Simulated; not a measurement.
# N on V(110): change of the work function, part 4 of 5

Aim: the work function of V(110) at several coverages of N (top site), and the dipole that each adsorbate carries.

unnamed code; plane-wave DFT, LDA, unnamed-code PAW (the session's first sound run).

So far, work function, upper face (eV): step 2 (the clean slab) 4.85; step 3 (37 atoms, coverage 0.111 ML, cell 3x3) 5.21; step 4 (17 atoms, coverage 0.25 ML, cell 2x2) 5.69.

## Step 5: Adsorbate added, k-mesh 6×6×1, coverage 0.5 ML

System of this step: V8N (N/V(110)). The cell holds 18 atoms: 16 V and 2 N. Its edges and angles: a = 5.231 Å, b = 5.231 Å, c = 26.217 Å, α = 90.0°, β = 90.0°, γ = 70.5°. Vacuum lies along c.

Another coverage, to see how the dipoles act on each other as their distance changes.

The input, input.yaml:

```yaml
crystal:
  lattice:
    - [4.2709249584, -3.02, 0.0]
    - [4.2709249584, 3.02, 0.0]
    - [0.0, 0.0, 26.2172987477]
  atoms:
    - { symbol: V, position: [0.0, 0.0, 0.343284794] }
    - { symbol: V, position: [0.25, 0.25, 0.4247372159] }
    - { symbol: V, position: [0.0, 0.0, 0.5005026324] }
    - { symbol: V, position: [0.25, 0.25, 0.571275435] }
    - { symbol: V, position: [0.0, 0.5, 0.343284794] }
    - { symbol: V, position: [0.25, 0.75, 0.4247372159] }
    - { symbol: V, position: [0.0, 0.5, 0.5005026324] }
    - { symbol: V, position: [0.25, 0.75, 0.571275435] }
    - { symbol: V, position: [0.5, 0.0, 0.343284794] }
    - { symbol: V, position: [0.75, 0.25, 0.4247372159] }
    - { symbol: V, position: [0.5, 0.0, 0.5005026324] }
    - { symbol: V, position: [0.75, 0.25, 0.571275435] }
    - { symbol: V, position: [0.5, 0.5, 0.343284794] }
    - { symbol: V, position: [0.75, 0.75, 0.4247372159] }
    - { symbol: V, position: [0.5, 0.5, 0.5005026324] }
    - { symbol: V, position: [0.75, 0.75, 0.571275435] }
    - { symbol: "N", position: [0.25, 0.25, 0.656715206] }
    - { symbol: "N", position: [0.75, 0.75, 0.656715206] }
kpoints:
  mp_grid: { grid: [6, 6, 1] }
hamiltonian:
  xc: lda
scf:
  occupations: { method: fermi_dirac, width: 0.1 }
  convergence: { dr2_threshold: 1.0e-08 }
efield:
  axis: 3
  dipole_correction: true
  ramp_position: 0.97
  ramp_width: 0.06
relax:
  f_tol: 0.02
  max_steps: 60
  constraints: [{ sites: [0, 1, 4, 5, 8, 9, 12, 13] }]
output:
  bader: true
  dos: { projected: true, e_range: [-8, 4] }
  write_potential: true
  write_density: true
  volumetric_format: npy
```

On the command line:

```
> dft run input.yaml --threads 4 --pin off --max-ram 12288MiB --backend cpu --events-out ev --progress --plain --runs-dir out
```

Numbers of over 12 decimals in the logs are rounded to 6 here.

The program printed:

```text
[...]
Crystal: 18 atoms, lattice volume = 676.312 Å³
Basis set: ecut = 420 eV, 13171 PW (Γ)
Bands: 131, of which v1, the nominal top of the filled ones, is band 109 counted from 1 (108 counted from 0)
Symmetry: 8 space group operations
[...]
k-points: 13 of 36
[...]
2      V      0.0795     0.0001
     3      V      0.4900     0.0058
     4      V     -0.0593     0.0003
     5      V      0.0762     0.0002
     6      V     -0.0105     0.0001
     7      V      0.3107     0.0006
[...]
14      V      0.0795     0.0001
    15      V      0.4900     0.0058
    16      N     -0.8456     0.0051
    17      N     -0.8457     0.0051
  estimated error of the sums over rays = 8.7e-4 e
[key lines of the parts left out:]
SCF converged after 8 iterations
Free energy (F): -46504.626756 eV
Fermi energy:    1.538347 eV
Dipole field:    D = -0.065601 V/Å  (p = -0.245188 e·Å, saw-weighted, corrected)
Work function:   Φ+ = 6.7425 eV   Φ− = 5.0225 eV
```

Run time: 5.4 min. Hardware: 4 threads of Arm Neoverse V1, shared host; peak memory 2.5 GiB.

Relaxation path:

```
step  energy less that of the first step (eV)  largest force component (eV/Å)
   1                                   0.0000                          5.2589
   2                                  -3.1060                          5.7463
   3                                  -5.7813                          1.7850
   4                                  -6.2524                          1.3171
   5                                  -6.3561                          0.2670
   6                                  -6.3665                          0.0522
   7                                  -6.3671                          0.0087
```

Forces are held to the 8 operations that the run works with; a distortion that breaks them can't arise in this run.

The atoms that moved most (Å):

```
atom     dx     dy      dz  length
 N18  0.000  0.000  -0.666   0.666
 N17  0.000  0.000  -0.666   0.666
  V8  0.000  0.000   0.205   0.205
 V12  0.000  0.000   0.205   0.205
 V11  0.000  0.000  -0.113   0.113
  V7  0.000  0.000  -0.113   0.113
  V3  0.000  0.000   0.059   0.059
 V15  0.000  0.000   0.059   0.059
```

The relaxed structure:

```xyz
18
Lattice="4.2709 -3.0200 0.0000 4.2709 3.0200 0.0000 0.0000 0.0000 26.2173" Properties=species:S:1:pos:R:3
V     0.0000    0.0000    9.0000
V     2.1355    0.0000   11.1355
V     0.0000    0.0000   13.1807
V     2.1355    0.0000   14.9462
V     2.1355    1.5100    9.0000
V     4.2709    1.5100   11.1355
V     2.1355    1.5100   13.0084
V     4.2709    1.5100   15.1819
V     2.1355   -1.5100    9.0000
V     4.2709   -1.5100   11.1355
V     2.1355   -1.5100   13.0084
V     4.2709   -1.5100   15.1819
V     4.2709    0.0000    9.0000
V     6.4064    0.0000   11.1355
V     4.2709    0.0000   13.1807
V     6.4064    0.0000   14.9462
N     2.1355    0.0000   16.5513
N     6.4064    0.0000   16.5513
```

The density of states has structure finer than the step of the table below, so its rows give means over 0.2 eV, whole bins alone (the curve runs from -8 to 1.29 eV). Peaks (eV: height): -2.23: 37.2, -1.02: 46.2, -0.78: 45.8, -0.69: 41.7, -0.63: 44.2, -0.54: 44.4, -0.30: 37.2.

Density of states against energy, zero at the Fermi level; means over each step:

energy (eV), density of states (states/eV a cell) and a bar:
```
     -6.4        0.0 
     -6.2        0.0 
     -6.0        0.8 #
     -5.8        0.9 #
     -5.6        1.0 #
     -5.4        1.1 #
     -5.2        1.1 #
     -5.0        1.1 #
     -4.8        2.1 ##
     -4.6        2.6 ##
     -4.4        2.6 ##
     -4.2        2.9 ##
     -4.0        2.5 ##
     -3.8        9.1 #######
     -3.6        9.4 ########
     -3.4       12.1 ##########
     -3.2       13.2 ###########
     -3.0       16.8 ##############
     -2.8       15.6 #############
     -2.6       18.6 ###############
     -2.4       25.6 #####################
     -2.2       27.3 ######################
     -2.0       16.4 #############
     -1.8       20.7 #################
     -1.6       18.8 ###############
     -1.4       16.6 ##############
     -1.2       25.2 #####################
     -1.0       28.0 #######################
     -0.8       30.4 #########################
     -0.6       36.7 ##############################
     -0.4       33.6 ###########################
     -0.2       26.6 ######################
      0.0       22.3 ##################
      0.2       23.3 ###################
      0.4       18.2 ###############
      0.6       14.4 ############
      0.8       15.3 #############
      1.0       16.7 ##############
```

The relaxation took 7 steps and lowered the energy by 6.4 eV; the largest force on the free atoms ends at 0.0087 eV/Å.

The covered face has 6.74 eV, +1.89 eV against the clean one; the bare back face has moved by +0.00 eV, a measure of how thin the slab is.

## Step 6: Adsorbate added, k-mesh 12×12×1, coverage 1 ML

System of this step: V4N (N/V(110)). The cell holds 5 atoms: 4 V and 1 N. Cell: a = 2.615 Å, b = 2.615 Å, c = 26.217 Å, α = 90.0°, β = 90.0°, γ = 70.5°. Vacuum lies along c.

Another coverage, to see how the dipoles act on each other as their distance changes.

input.yaml, the sections that differ from step 5:

```yaml
crystal:
  lattice:
    - [2.1354624792, -1.51, 0.0]
    - [2.1354624792, 1.51, 0.0]
    - [0.0, 0.0, 26.2172987477]
  atoms:
    - { symbol: V, position: [0.0, 0.0, 0.343284794] }
    - { symbol: V, position: [0.5, 0.5, 0.4247372159] }
    - { symbol: V, position: [0.0, 0.0, 0.5005026324] }
    - { symbol: V, position: [0.5, 0.5, 0.571275435] }
    - { symbol: "N", position: [0.5, 0.5, 0.656715206] }
kpoints:
  mp_grid: { grid: [12, 12, 1] }
relax:
  f_tol: 0.02
  max_steps: 60
  constraints: [{ sites: [0, 1] }]
output:
  bader: true
  write_potential: true
  write_density: true
  volumetric_format: npy
# hamiltonian, scf, efield: as in step 5
```

The program printed:

```text
[...]
Crystal: 5 atoms, lattice volume = 169.078 Å³
Basis set: ecut = 420 eV, 3281 PW (Γ)
Bands: 35, of which v1, the nominal top of the filled ones, is band 29 counted from 1 (28 counted from 0)
Symmetry: 4 space group operations
[...]
k-points: 43 of 144
[...]
- { symbol: V, position: [0.0, 0.0, 0.498950] }
    - { symbol: V, position: [0.5, 0.5, 0.575347] }
    - { symbol: N, position: [0.5, 0.5, 0.636865] }
--- Bader charges: 5 sites ---
  site symbol  charge [e]  shift [e]
     0      V     -0.0708     0.0003
     1      V      0.0548     0.0002
     2      V     -0.0226     0.0002
     3      V      0.5143     0.0049
     4      N     -0.4758     0.0052
  estimated error of the sums over rays = 6.3e-4 e
[key lines of the parts left out:]
SCF converged after 8 iterations
Free energy (F): -11811.588983 eV
Fermi energy:    1.233703 eV
Dipole field:    D = -0.121166 V/Å  (p = -0.113215 e·Å, saw-weighted, corrected)
Work function:   Φ+ = 8.1928 eV   Φ− = 5.0162 eV
```

Elapsed: 60 s, on 4 threads; peak memory 0.53 GiB.

The steps of the relaxation:

```
step  energy less that of the first step (eV)  largest force component (eV/Å)
   1                                   0.0000                          4.1814
   2                                  -1.2298                          4.0120
   3                                  -1.7191                          2.9705
   4                                  -1.9655                          1.3077
   5                                  -2.0068                          0.3424
   6                                  -2.0094                          0.0088
```

The run keeps the 4 symmetry operations that it works with, so distortions that break them were not tested.

The atoms that moved most (Å):

```
atom     dx     dy      dz  length
  N5  0.000  0.000  -0.520   0.520
  V4  0.000  0.000   0.107   0.107
  V3  0.000  0.000  -0.041   0.041
```

The relaxation took 6 steps and lowered the energy by 2.0 eV; the largest force on the free atoms ends at 0.0088 eV/Å.

The covered face has 8.19 eV, +3.34 eV against the clean one; the bare back face has moved by -0.00 eV, a measure of how thin the slab is.

## Step 7: Work function against coverage

This step: plane-wave DFT, LDA, unnamed-code PAW; work function against coverage (unnamed code).

The runs are now put side by side.

Numbers from this step:

| Property | Result |
| --- | --- |
| work function of the clean face | 4.852 eV |
| largest change of the work function | 3.341 eV |

The work function of the covered face by coverage:

```
coverage (adsorbates/nm²)  work function of the covered face (eV)
                     0.00                                    4.85
                     1.72                                    5.21
                     3.88                                    5.69
                     7.75                                    6.74
                    15.51                                    8.19
```

The dipole per adsorbate comes from the change of the cell's dipole. Coverage, by row:

```
coverage (1/nm²)  coverage (ML)  work function (eV)  change (eV)  dipole per adsorbate, positive end outwards (debye)  mean height of the added atoms over the highest substrate atom (Å)
           1.723         0.1111               5.211       0.3595                                               -0.569                                                               1.535
           3.877           0.25               5.686       0.8345                                               -0.578                                                               1.504
           7.753            0.5               6.742        1.891                                               -0.646                                                               1.369
           15.51              1               8.193        3.341                                               -0.572                                                               1.613
```

## Step 8: The 0.25 ML cell at another level of theory, cutoff 420 eV, functional RPBE

This step: plane-wave DFT, RPBE, unnamed-code PAW (unnamed code).

System of this step: V16N (N/V(110)). The cell holds 17 atoms: 16 V and 1 N. Its edges and angles: a = 5.231 Å, b = 5.231 Å, c = 26.217 Å, α = 90.0°, β = 90.0°, γ = 70.5°. Vacuum lies along c.

The geometry is kept and the functional is RPBE.

The input, input.yaml:

```yaml
crystal:
  lattice:
    - [4.2709249584, -3.02, 0.0]
    - [4.2709249584, 3.02, 0.0]
    - [0.0, 0.0, 26.2172987477]
  atoms:
    - { symbol: V, position: [0.0, 0.0, 0.343284794] }
    - { symbol: V, position: [0.25, 0.25, 0.4247372159] }
    - { symbol: V, position: [-0.000251416, -0.000251416, 0.5019062207] }
    - { symbol: V, position: [0.25, 0.25, 0.5702424999] }
    - { symbol: V, position: [0.0, 0.5, 0.343284794] }
    - { symbol: V, position: [0.25, 0.75, 0.4247372159] }
    - { symbol: V, position: [-0.0144262739, 0.5144262739, 0.4988636389] }
    - { symbol: V, position: [0.25, 0.75, 0.574897258] }
    - { symbol: V, position: [0.5, 0.0, 0.343284794] }
    - { symbol: V, position: [0.75, 0.25, 0.4247372159] }
    - { symbol: V, position: [0.5144262739, -0.0144262739, 0.4988636389] }
    - { symbol: V, position: [0.75, 0.25, 0.574897258] }
    - { symbol: V, position: [0.5, 0.5, 0.343284794] }
    - { symbol: V, position: [0.75, 0.75, 0.4247372159] }
    - { symbol: V, position: [0.500251416, 0.500251416, 0.5019062207] }
    - { symbol: V, position: [0.75, 0.75, 0.5715229943] }
    - { symbol: "N", position: [0.25, 0.25, 0.632282172] }
kpoints:
  mp_grid: { grid: [6, 6, 1] }
hamiltonian:
  xc: rpbe
scf:
  occupations: { method: fermi_dirac, width: 0.1 }
  convergence: { dr2_threshold: 1.0e-08 }
efield:
  axis: 3
  dipole_correction: true
  ramp_position: 0.97
  ramp_width: 0.06
output:
  write_potential: true
  write_density: true
  volumetric_format: npy
```

The program printed:

```text
[...]
Crystal: 17 atoms, lattice volume = 676.312 Å³
Basis set: ecut = 420 eV, 13171 PW (Γ)
Bands: 128, of which v1, the nominal top of the filled ones, is band 107 counted from 1 (106 counted from 0)
Symmetry: 4 space group operations
[...]
k-points: 13 of 36
[...]
SCF iter   1: F=—  HF=-47047.281470 eV  |F-HF|=—  |Δ(HF+E_count)|=         —  Δρ=1.75e-2  dr2=3.38e1  ethr=1.77e-3  p=-0.053 e·Å  D=-1.43e-2 V/Å  ΔV_dip=0.38 eV  dr2_dipole=1.22e1  V_vac-E_F(+/−)=5.21/4.84 eV  ⟨swp⟩=9.5  Hψ=8158  notcnv=0
[...]
SCF iter  11: F=-47046.964579 eV  HF=-47046.964579 eV  |F-HF|=2.98e-10  |Δ(HF+E_count)|=   6.09e-8  Δρ=8.16e-7  dr2=7.13e-9  ethr=4.69e-12  p=-0.078 e·Å  D=-2.09e-2 V/Å  ΔV_dip=0.55 eV  dr2_dipole=1.35e-11  V_vac-E_F(+/−)=5.22/4.68 eV  ⟨swp⟩=6.8  Hψ=5548  notcnv=0
SCF 1 converged in 11 iterations: F = -47046.964579 eV  dr2 = 7.13e-9
[...]
SCF converged after 11 iterations
Free energy (F): -47046.964579 eV
[...]
Internal energy: -47046.110956 eV  (E = F + TS)
E sigma→0 (E₀):  -47046.537767 eV
Entropy (-TS):   -0.853624 eV (-50.213 meV/atom)
Fermi energy:    2.233639 eV
Dipole field:    D = -0.020948 V/Å  (p = -0.078293 e·Å, saw-weighted, corrected)
Work function:   Φ+ = 5.2244 eV   Φ− = 4.6752 eV
[...]
--- Band table (eV; the first three rows and the last of 13) ---
  k-point 0: bands = [... 103 lower, 2.3890, 2.4131, 2.5469, 2.5701, 2.6723, 2.8234, 2.9356, 3.3861, ... 17 higher]
  k-point 1: bands = [... 103 lower, 2.2171, 2.3225, 2.3328, 2.5017, 2.6300, 2.7460, 2.8370, 2.9352, ... 17 higher]
  k-point 2: bands = [... 103 lower, 1.9870, 2.0302, 2.1054, 2.1762, 2.2121, 2.2865, 2.3250, 2.4671, ... 17 higher]
  k-point 12: bands = [... 103 lower, 2.1864, 2.2354, 2.3290, 2.4111, 2.4446, 2.4609, 2.4833, 2.5197, ... 17 higher]
```

It took 59 s on 4 threads; peak memory 2.4 GiB; 3.8 min of CPU time.

Reading the cycles: dr2 is the Hartree energy of the density residual (eV), the measure of convergence; HF is the Harris–Foulkes estimate of the energy, which meets the free energy F at convergence.

This step gave:

```
energy at zero smearing        : -47046.5378 eV
work function, upper face      : 5.224 eV
work function, lower face      : 4.675 eV
dipole along the normal        : -0.07829 e·Å
step between the vacuum levels : 0.5492 eV
```

The work function comes to 5.22 eV, -0.46 eV from the first level.

## Step 9: The 0.25 ML cell at another level of theory, cutoff 1410 eV, functional PBE

This step: plane-wave DFT, PBE, JTH PAW (unnamed code).

The geometry is kept and the functional is PBE; other changes against the main runs: JTH PAW files and cutoff 420 → 1410.

input.yaml, as its differences from that of step 8:

```diff
@@ -26,3 +26,4 @@
 hamiltonian:
-  xc: rpbe
+  xc: pbe
+  pseudopotentials: { kind: paw, source: jth }
 scf:
```

The program printed:

```text
Warning: <dir> the checks of this V dataset prove no rule for summing its radial tables, as where they were carried onto another mesh than they were made on, and Gregory's rule is taken, under which a leading mesh point left out moves its sums only by what lay on the interval it spanned. That does not make them correct, and they differ from Quantum ESPRESSO's on this file; a re-export a fraction of a mesh step off can move them. hamiltonian.pseudopotentials.radial_quadrature: simpson_from_first_knot sums it by `pw.x`'s rule; on a PAW file no value gives `pw.x`'s numbers. What more to know: hamiltonian.pseudopotentials.radial_quadrature, in the input reference
Warning: <dir> the checks of this N dataset prove no rule for summing its radial tables, as where they were carried onto another mesh than they were made on, and Gregory's rule is taken, under which a leading mesh point left out moves its sums only by what lay on the interval it spanned. That does not make them correct, and they differ from Quantum ESPRESSO's on this file; a re-export a fraction of a mesh step off can move them. hamiltonian.pseudopotentials.radial_quadrature: simpson_from_first_knot sums it by `pw.x`'s rule; on a PAW file no value gives `pw.x`'s numbers. What more to know: hamiltonian.pseudopotentials.radial_quadrature, in the input reference
Warning: basis.ecutrho_ratio 4 (ecutrho = 5640 eV, dense FFT grid 72×72×324): the grid does not resolve the core-correction charge of N (measure 0.20 e/Å^2.5); warned from 0.08. The energy and each atom's force then go with where the atoms sit on the grid: [figures from the program's tests cut] If this deck is also warned that a cutoff or its ratio is below what is recommended, mend that before anything below. First try basis.xc_grid, which is 1 on this run (the dense grid itself), where it is not refused (2, then 3). Above 1 the core-correction charge is laid on the exchange–correlation grid, and this warning is never given, whether or not the level is enough: [rest of the remark cut]
[...]
Crystal: 17 atoms, lattice volume = 676.312 Å³
Basis set: ecut = 1410 eV, 81157 PW (Γ)
Bands: 128, of which v1, the nominal top of the filled ones, is band 107 counted from 1 (106 counted from 0)
Symmetry: 4 space group operations
[...]
k-points: 13 of 36
[...]
SCF iter   1: F=—  HF=-46989.529986 eV  |F-HF|=—  |Δ(HF+E_count)|=         —  Δρ=8.86e-2  dr2=4.40e2  ethr=3.10e-3  p=-0.000 e·Å  D=-2.04e-9 V/Å  ΔV_dip=0.00 eV  dr2_dipole=3.94e1  V_vac-E_F(+/−)=9.31/9.31 eV  ⟨swp⟩=6.5  Hψ=8228  notcnv=0
[...]
SCF iter  16: F=-46967.978132 eV  HF=-46967.978132 eV  |F-HF|=5.75e-10  |Δ(HF+E_count)|=   2.33e-9  Δρ=2.18e-7  dr2=7.56e-10  ethr=4.69e-12  p=-0.084 e·Å  D=-2.24e-2 V/Å  ΔV_dip=0.59 eV  dr2_dipole=6.26e-11  V_vac-E_F(+/−)=5.38/4.79 eV  ⟨swp⟩=17.7  Hψ=7940  notcnv=0
SCF 1 converged in 16 iterations: F = -46967.978132 eV  dr2 = 7.56e-10
[...]
SCF converged after 16 iterations
Free energy (F): -46967.978132 eV
[...]
Internal energy: -46967.123771 eV  (E = F + TS)
E sigma→0 (E₀):  -46967.550951 eV
Entropy (-TS):   -0.854361 eV (-50.257 meV/atom)
Fermi energy:    2.229081 eV
Dipole field:    D = -0.022421 V/Å  (p = -0.083800 e·Å, saw-weighted, corrected)
Work function:   Φ+ = 5.3759 eV   Φ− = 4.7881 eV
[...]
--- Band table (eV; the first three rows and the last of 13) ---
  k-point 0: bands = [... 103 lower, 2.3808, 2.4188, 2.5429, 2.5726, 2.6581, 2.8152, 2.9271, 3.3887, ... 17 higher]
  k-point 1: bands = [... 103 lower, 2.2214, 2.3204, 2.3335, 2.4977, 2.6233, 2.7347, 2.8268, 2.9367, ... 17 higher]
  k-point 2: bands = [... 103 lower, 1.9830, 2.0283, 2.1031, 2.1775, 2.2129, 2.2904, 2.3175, 2.4686, ... 17 higher]
  k-point 12: bands = [... 103 lower, 2.1810, 2.2276, 2.3201, 2.3990, 2.4323, 2.4470, 2.4717, 2.5109, ... 17 higher]
```

The job ended after 8.5 min (4 threads; peak memory 9.7 GiB).

This step gave:

```
energy at zero smearing        : -46967.5510 eV
work function, upper face      : 5.376 eV
work function, lower face      : 4.788 eV
dipole along the normal        : -0.08380 e·Å
step between the vacuum levels : 0.5878 eV
```

The work function comes to 5.38 eV, -0.31 eV from the first level.

(Part 4 of 5 ends here.)

[Logs are printed without paths, hosts, clocks, repeated set-up lines and the standing remarks that a program may print on its own settings, such as how far it seeks lower states.]

[Hosts, paths, dates, database ids (printed as entryN), source tags and the programs' standing remarks are cut or masked in the printed files.]

[Maps of the electrostatic potential energy from the unnamed code leave out the sawtooth potential of an applied field or a dipole correction, so their vacuum need not be flat; planar profiles and work functions include it.]

[The density of states shown here was stored with 400 of the rows of the run's finer table, so its peaks can read low, often by over a quarter, or be missed, and its means over a window can be off by a tenth or more.]
